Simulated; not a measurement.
**LaBi (honeycomb monolayer): the gap up the ladder of methods**

Which level of theory is worth its cost for the gap of LaBi (honeycomb monolayer)?

Program: an electronic-structure code. Level of theory: density functionals, hybrids and G0W0, plane waves, PAW. Results are calculated unless marked as measured.

### 1. Set-up

The cell holds 2 atoms: 1 La and 1 Bi. Its edges and angles: a = 5.405 Å, b = 5.405 Å, c = 23.200 Å, α = 90.0°, β = 90.0°, γ = 120.0°. Vacuum lies along c.

The structure was relaxed with PBE. The runs that relaxed it are not among those shown. Spin-orbit coupling is left out unless a step names it. The default PAW set here is soft_2. Its files were made with PBE. The Coulomb interaction is cut off across the vacuum.

### 2. PBE on the 3×3×1 mesh

Levels along a band path, at the cheap level, show where the edges lie and whether the meshes to come will hold them.

This step: DFT, PBE, plane waves, PAW.

input.yaml reads:

```yaml
crystal:
  lattice:
    - [5.4052815204, 0.0, 0.0]
    - [-2.7026407602, 4.6811111113, 0.0]
    - [0.0, 0.0, 23.2]
  atoms:
    - { symbol: La, position: [0.3333333333, 0.6666666667, 0.4995783289] }
    - { symbol: Bi, position: [0.6666666667, 0.3333333333, 0.5004216711] }
  periodic: [true, true, false]
kpoints:
  mp_grid: { grid: [3, 3, 1] }
  band_path:
    path:
      - [0, 0, 0]
      - [0.5, 0, 0]
      - [0.3333333333333, 0.3333333333333, 0]
      - [0, 0, 0]
    npoints: 10
hamiltonian:
  xc: pbe
scf:
  occupations: { method: fermi_dirac, width: 0.02 }
  n_extra_bands: 4
output:
  eigenvalues: true
  forces: true
  stress: true
  write_density: true
  write_potential: true
  elf: true
  volumetric_format: npy
```

Command:

```bash
> dft run input.yaml --threads 4 --pin off --max-ram 13824MiB --backend cpu --events-out ev --progress --plain --runs-dir out
```

Numbers of over 12 decimals in the logs are rounded to 6 here.

The log of the run:

```text
scf.n_extra_bands = 4 over 13 filled bands (N_el = 26.0): the run solves 17 bands
Engine: dft, aarch64-unknown-linux-gnu
Pseudopotentials: kind: paw
Pseudopotential: La, paw, valence charge 11, recommended cutoff 420 eV (normal), La.paw
Pseudopotential: Bi, paw, valence charge 15, recommended cutoff 420 eV (normal), Bi.paw
Functional definition: PBE
  parameter kappa = 0.804
  parameter beta = 0.066725
  exchange = pbe_x(kappa = kappa, mu = beta*pi^2/3)
  correlation = pbe_c(beta = beta)
Crystal: 2 atoms, lattice volume = 587.023 Å³
Basis set: ecut = 420 eV, 11447 PW (Γ), exchange–correlation on 80×80×320 points (8 copies of the dense FFT grid, shifted against one another)
Bands: 17, of which v1, the nominal top of the filled ones, is band 13 counted from 1 (12 counted from 0)
Symmetry: 6 space group operations
Space group: P3m1 (ITA 156), of the structure as read, at distance tolerance 8.4e-5 Å
k-points: 3 of 9 (time reversal used)
Non-local potential: La, projectors of the file, l = 0: 3, l = 1: 2, l = 2: 2, l = 3: 3
Non-local potential: Bi, projectors of the file, l = 0: 2, l = 1: 2, l = 2: 2, l = 3: 2
PAW form: soft (Blöchl's): semilocal exchange-correlation on the pseudo side does not see the compensation charge
PAW one-centre angular grid: La, 590 points (default); XC on 64 Gauss nodes
PAW one-centre angular grid: Bi, 590 points (default); XC on 64 Gauss nodes
Initial density: superposition of atomic densities (neutral atoms: chi_scale 0, normalization atom), corrected by the library's trained network
Initial wavefunctions: pseudopotential atomic-orbital guess
Functional: x = pbe(κ = 0.804, μ = 0.219515), c = pbe(β = 0.066725)
SCF iter   1: F=—  HF=-18646.607762 eV  |F-HF|=—  |Δ(HF+E_count)|=         —  Δρ=1.25e-3  dr2=1.68e-2  ethr=1.77e-3  ⟨swp⟩=7.7  Hψ=306  notcnv=0
preconditioner: auto → Resta (q_TF=auto, 1.623 Å⁻¹)  ε∞=3.5  [insulator: Δε(μ)=1.329 eV  Ē_g=2.362 eV  σ=0.020 eV  W_gap=1.00  n_scr=52 (ndim 8)  ℏωp=3.8 eV  f_vac=0.768  D(μ)=0.00/eV (n_scr^D=0)  ε∞_Penn≈3.5  vacuum switching on, ρ_ref=4.0e-4 e/Å³]
SCF iter   2: F=—  HF=-18646.608432 eV  |F-HF|=—  |Δ(HF+E_count)|=   6.70e-4  Δρ=6.03e-4  dr2=3.38e-3  ethr=6.48e-5  ⟨swp⟩=5.0  Hψ=161  notcnv=0
SCF iter   3: F=—  HF=-18646.609261 eV  |F-HF|=—  |Δ(HF+E_count)|=   8.29e-4  Δρ=2.91e-4  dr2=1.18e-3  ethr=1.30e-5  ⟨swp⟩=4.0  Hψ=97  notcnv=0
SCF iter   4: F=—  HF=-18646.610138 eV  |F-HF|=—  |Δ(HF+E_count)|=   8.77e-4  Δρ=6.36e-5  dr2=6.84e-5  ethr=4.55e-6  ⟨swp⟩=3.7  Hψ=96  notcnv=0
SCF iter   5: F=—  HF=-18646.610216 eV  |F-HF|=—  |Δ(HF+E_count)|=   7.83e-5  Δρ=2.29e-5  dr2=7.30e-6  ethr=2.63e-7  ⟨swp⟩=3.3  Hψ=102  notcnv=0
SCF iter   6: F=—  HF=-18646.610210 eV  |F-HF|=—  |Δ(HF+E_count)|=   6.13e-6  Δρ=8.38e-6  dr2=8.72e-7  ethr=2.81e-8  ⟨swp⟩=2.7  Hψ=92  notcnv=0
SCF iter   7: F=—  HF=-18646.610210 eV  |F-HF|=—  |Δ(HF+E_count)|=   2.20e-7  Δρ=2.69e-6  dr2=2.25e-7  ethr=3.35e-9  ⟨swp⟩=3.3  Hψ=112  notcnv=0
SCF iter   8: F=-18646.610210 eV  HF=-18646.610210 eV  |F-HF|=7.75e-9  |Δ(HF+E_count)|=   3.30e-8  Δρ=1.17e-6  dr2=1.69e-8  ethr=3.85e-10  ⟨swp⟩=18.3  Hψ=567  notcnv=0
SCF 1 converged in 8 iterations: F = -18646.610210 eV  dr2 = 1.69e-8
[...]
NSCF: frozen V_eff on 31 k-points
WARN: The output density's exchange-correlation potential varies sharply where the density is thin. Do not read a vacuum level from v_tot or v_xc, or from such a field of the output density. On a cell that repeats whose density bears no net charge and no dipole along the vacuum's axis use v_es (v_loc + v_h of the components); under efield.dipole_correction with no amplitude use v_es + v_field, which holds any externa [...]
SCF converged after 8 iterations
Free energy (F): -18646.610210 eV
Harris-Foulkes:  -18646.610210 eV  (|F-HF|=7.75e-9)
Internal energy: -18646.610210 eV  (E = F + TS)
E sigma→0 (E₀):  -18646.610210 eV
Fermi energy:    -3.373655 eV
--- Per-component energies (eV) ---
  E_band       = -500.887607
  E_kinetic    = 493.373892
  E_local      = -14621.494424  (includes V_loc(G=0)·N_el)
  E_nonlocal   = 654.243576
  E_hartree    = 6806.089959
  E_xc         = -287.585425
  E_vxc        = -287.924579  (∫ρ·V_xc dr)
  E_paw        = -16081.284489  (= ΣΔE_a)
  E_vpaw       = -351.255147  (= ΣTr[D̂ρ^β])
  E_aug_tail   = -0.000436  (compensation charges beyond the density's cutoff)
  E_ewald      = 4390.047138
  E_smearing   = -0.000000  (= −TS)
  E_closure    = -0.000000  (closes the sum)
  Σ components = -18646.610210   (vs F -18646.610210, Δ=0.00e0)
--- Forces (eV/Å), atoms counted from 1 ---
  atom   1  La     0.00000000    -0.00000000     0.00064141
  atom   2  Bi     0.00000000     0.00000000    -0.00059564
  max |Σ_I F_I| component: 4.58e-5 eV/Å
--- 2D stress c σ (N/m, compression-positive) ---
       -0.071053       0.000000       0.000000
        0.000000      -0.071053       0.000000
        0.000000       0.000000       0.000000
  P = ½ c Tr σ = -0.0711 N/m
--- Band table (eV) ---
  k-point 0: bands = [... 9 lower, -13.1876, -4.9738, -4.9738, -4.1501, -2.7386, -2.3094, -2.3094, -2.3023]
  k-point 1: bands = [... 9 lower, -12.9139, -5.1931, -4.3878, -4.3181, -2.3642, -2.3494, -2.3272, -2.3042]
  k-point 2: bands = [... 9 lower, -12.7728, -5.0063, -4.4442, -4.0226, -2.4400, -2.4206, -2.3429, -2.3245]
```

Run time: 5.2 s. Hardware: 4 threads of Arm Neoverse V1, shared host; peak memory 0.75 GiB.

Reading the cycles: dr2 is the Hartree energy of the density residual (eV), the measure of convergence; HF is the Harris–Foulkes estimate of the energy, which meets the free energy F at convergence.

This step gave:

```yaml
filled_bands: 13
gap: 1.267 eV
valence_top_at: k = (0.433, 0.133, 0.000)
conduction_bottom_at: Γ
least_direct_gap: 1.411 eV
cell_height: 23.2 Å
thickness_between_outer_atoms: 0.01957 Å
ionisation_potential_top_face: 4.034 eV
electron_affinity_top_face: 2.767 eV
```

The gap is indirect, with the least direct gap 0.14 eV higher.

### 3. PBE+SOC on the 6×6×1 mesh

Spin-orbit coupling can split or shift the edges; a non-collinear run measures by how much.

This step: DFT, PBE with spin-orbit coupling, plane waves, PAW.

input.yaml, the sections that differ from step 2:

```yaml
kpoints:
  mp_grid: { grid: [6, 6, 1] }
  band_path:
    path:
      - [0, 0, 0]
      - [0.5, 0, 0]
      - [0.3333333333333, 0.3333333333333, 0]
      - [0, 0, 0]
    npoints: 10
scf:
  occupations: { method: fermi_dirac, width: 0.02 }
  n_extra_bands: 8
magnetization:
  noncollinear: true
  spin_orbit: true
output:
  eigenvalues: true
  forces: true
  stress: true
# crystal, hamiltonian: as in step 2
```

The log of the run:

```text
[...]
non-collinear run that drives no moment, with spin-orbit: no starting moment large enough to seed its density (crystal.atoms[].spin), no starting occupations that ask for one, no magnetisation constraint and no magnetic field, so the semilocal B_xc is pinned to zero
Crystal: 2 atoms, lattice volume = 587.023 Å³
Basis set: ecut = 420 eV, 11447 PW (Γ), exchange–correlation on 80×80×320 points (8 copies of the dense FFT grid, shifted against one another)
Bands: 34, of which v1, the nominal top of the filled ones, is band 26 counted from 1 (25 counted from 0)
Symmetry: 6 space group operations + 6 with time reversal
[...]
k-points: 7 of 36 (time reversal used)
Projection manifold: j_resolved (fully-relativistic pseudo-atomic orbitals)
[...]
Internal energy: -18693.759552 eV  (E = F + TS)
E sigma→0 (E₀):  -18693.759552 eV
Fermi energy:    -3.230025 eV
[...]
--- Forces (eV/Å), atoms counted from 1 ---
  atom   1  La     0.00000000     0.00000000     0.00114783
  atom   2  Bi     0.00000000     0.00000000    -0.00115072
  max |Σ_I F_I| component: 2.89e-6 eV/Å
--- 2D stress c σ (N/m, compression-positive) ---
       -0.051240       0.000000       0.000000
        0.000000      -0.051240       0.000000
        0.000000       0.000000       0.000000
  P = ½ c Tr σ = -0.0512 N/m
--- Band table (eV; the first three rows and the last of 7) ---
  k-point 0: bands = [... 22 lower, -4.6201, -4.6201, -3.9841, -3.9841, -2.7279, -2.7279, -2.3736, -2.3736, ... 4 higher]
  k-point 1: bands = [... 22 lower, -4.5931, -4.5910, -4.0559, -4.0522, -2.5810, -2.5794, -2.3897, -2.3895, ... 4 higher]
  k-point 2: bands = [... 22 lower, -4.4517, -4.4460, -4.0108, -4.0104, -2.4071, -2.4058, -2.3713, -2.3701, ... 4 higher]
  k-point 6: bands = [... 22 lower, -4.6094, -4.2375, -3.8995, -3.7351, -2.4760, -2.4473, -2.4099, -2.4065, ... 4 higher]
[key lines of the parts left out:]
SCF converged after 10 iterations
Magnetization: |M| = 0.0000 μB,  M = (+0.0000, +0.0000, +0.0000) μB
Free energy (F): -18693.759552 eV
```

It took 40 s on 4 threads; peak memory 2.2 GiB; 2.6 min of CPU time.

This step gave:

| Quantity | Value |
| --- | --- |
| filled bands | 26 |
| gap | 1.007 eV |
| valence top at | K |
| conduction bottom at | Γ |
| least direct gap | 1.256 eV |
| cell height | 23.2 Å |
| thickness between outer atoms | 0.01957 Å |
| ionisation potential (top face) | 3.762 eV |
| electron affinity (top face) | 2.755 eV |

The gap stands −0.26 eV against PBE, and the valence top moves to (0.333, 0.333, 0.000).

### 4. HSE06 on the 3×3×1 mesh

HSE06 mixes in a quarter of exact exchange at short range. Exchange couples all pairs of k points, which makes a full band path dear, so levels are read on the mesh and at chosen points.

This step: DFT, HSE06, plane waves, PAW.

input.yaml reads:

```yaml
crystal:
  lattice:
    - [5.4052815204, 0.0, 0.0]
    - [-2.7026407602, 4.6811111113, 0.0]
    - [0.0, 0.0, 23.2]
  atoms:
    - { symbol: La, position: [0.3333333333, 0.6666666667, 0.4995783289] }
    - { symbol: Bi, position: [0.6666666667, 0.3333333333, 0.5004216711] }
  periodic: [true, true, false]
kpoints:
  mp_grid: { grid: [3, 3, 1] }
  band_path:
    path:
      - [0.0, 0.0, 0.0]
      - [0.5, 0.0, 0.0]
      - [0.3333333333, 0.3333333333, 0.0]
      - [0.4333333333, 0.1333333333, 0.0]
    npoints: 1
hamiltonian:
  xc: hse06
scf:
  occupations: { method: fixed }
  n_extra_bands: 4
  convergence: { dr2_threshold: 1.0e-10 }
output:
  eigenvalues: true
```

The log of the run:

```text
[...]
davidson cushion auto → on  (no smearing: the cushion is to keep the highest requested band from converging to the state above it; pin scf.eigensolver.cushion to override)
Crystal: 2 atoms, lattice volume = 587.023 Å³
Basis set: ecut = 420 eV, 11447 PW (Γ)
Bands: 17, of which v1, the nominal top of the filled ones, is band 13 counted from 1 (12 counted from 0)
Symmetry: 6 space group operations
[...]
k-points: 3 of 9 (time reversal used)
[...]
Internal energy: -18655.115290 eV  (E = F + TS)
E sigma→0 (E₀):  -18655.115290 eV
Fermi energy:    -4.488668 eV
[...]
--- Band table (eV) ---
  k-point 0: bands = [... 9 lower, -14.3529, -5.5409, -5.5409, -4.4887, -2.5058, -1.6163, -1.6163, -1.2334]
  k-point 1: bands = [... 9 lower, -14.0352, -5.7497, -4.7918, -4.7433, -2.0481, -1.7771, -1.1953, -1.1735]
  k-point 2: bands = [... 9 lower, -13.8720, -5.5195, -4.8069, -4.4933, -2.3623, -2.2853, -1.8086, -0.6410]
  the weakly bound empty levels are not read free of the cell's end (exact_exchange)
[key lines of the parts left out:]
Free energy (F): -18655.115290 eV
```

Run time: 61 s. Hardware: 4 threads; peak memory 1.4 GiB; 3.5 min of CPU time.

Numbers from this step:

* gap: 1.934 eV
* valence top at: M
* conduction bottom at: Γ
* least direct gap: 1.983 eV
* ionisation potential (top face): 4.470 eV
* electron affinity (top face): 2.536 eV

The gap stands +0.67 eV against PBE, and the valence top moves to (0.500, 0.000, 0.000).

### 5. PBE0 on the 3×3×1 mesh

PBE0 keeps its quarter of exact exchange at all distances, which suits crystals with ε∞ near 4 best.

This step: DFT, PBE0, plane waves, PAW.

Changes to input.yaml since step 4:

```diff
@@ -19,3 +19,3 @@
 hamiltonian:
-  xc: hse06
+  xc: pbe0
 scf:
@@ -23,3 +23,2 @@
   n_extra_bands: 4
-  convergence: { dr2_threshold: 1.0e-10 }
 output:
```

The log of the run:

```text
[...]
Crystal: 2 atoms, lattice volume = 587.023 Å³
Basis set: ecut = 420 eV, 11447 PW (Γ)
Bands: 17, of which v1, the nominal top of the filled ones, is band 13 counted from 1 (12 counted from 0)
Symmetry: 6 space group operations
[...]
k-points: 3 of 9 (time reversal used)
[...]
SCF iter   1: F=—  HF=-18646.606304 eV  |F-HF|=—  |Δ(HF+E_count)|=         —  Δρ=1.32e-3  dr2=2.05e-2  ethr=1.77e-3  ⟨swp⟩=7.3  Hψ=255  notcnv=0
[...]
Internal energy: -18650.875786 eV  (E = F + TS)
E sigma→0 (E₀):  -18650.875786 eV
Fermi energy:    -4.846457 eV
[...]
--- Band table (eV) ---
  k-point 0: bands = [... 9 lower, -14.7633, -5.9299, -5.9299, -4.8465, -2.1746, -1.2643, -1.2643, -0.8935]
  k-point 1: bands = [... 9 lower, -14.4412, -6.1378, -5.1467, -5.1094, -1.6940, -1.4278, -0.8494, -0.8273]
  k-point 2: bands = [... 9 lower, -14.2753, -5.8790, -5.1744, -4.8553, -2.0513, -1.9568, -1.4444, -0.2708]
  the weakly bound empty levels are not read free of the cell's end (exact_exchange)
[key lines of the parts left out:]
Free energy (F): -18650.875786 eV
```

The job ended after 58 s (4 threads; peak memory 1.4 GiB).

Numbers from this step:

```
gap                             : 2.583 eV
valence top at                  : M
conduction bottom at            : Γ
least direct gap                : 2.672 eV
ionisation potential (top face) : 4.787 eV
electron affinity (top face)    : 2.204 eV
```

The gap stands +1.32 eV against PBE, and the valence top moves to (0.500, 0.000, 0.000).

(Part 1 of 2 ends here.)

[Paths, hosts, dates, memory and timing lines, banners, echoed tables and standing remarks are left out of the program output.]

[Logs are printed without paths, hosts, clocks, repeated set-up lines and the standing remarks that a program may print on its own settings, such as how far it seeks lower states.]

[Runs of the session that timed out or met a known fault of the program may be left out.]

[Cells called generated may have been cut or substituted from an entry of the Crystallography Open Database or the Materials Project.]

[Hosts, paths, dates, database ids (printed as entryN), source tags and the programs' standing remarks are cut or masked in the printed files.]
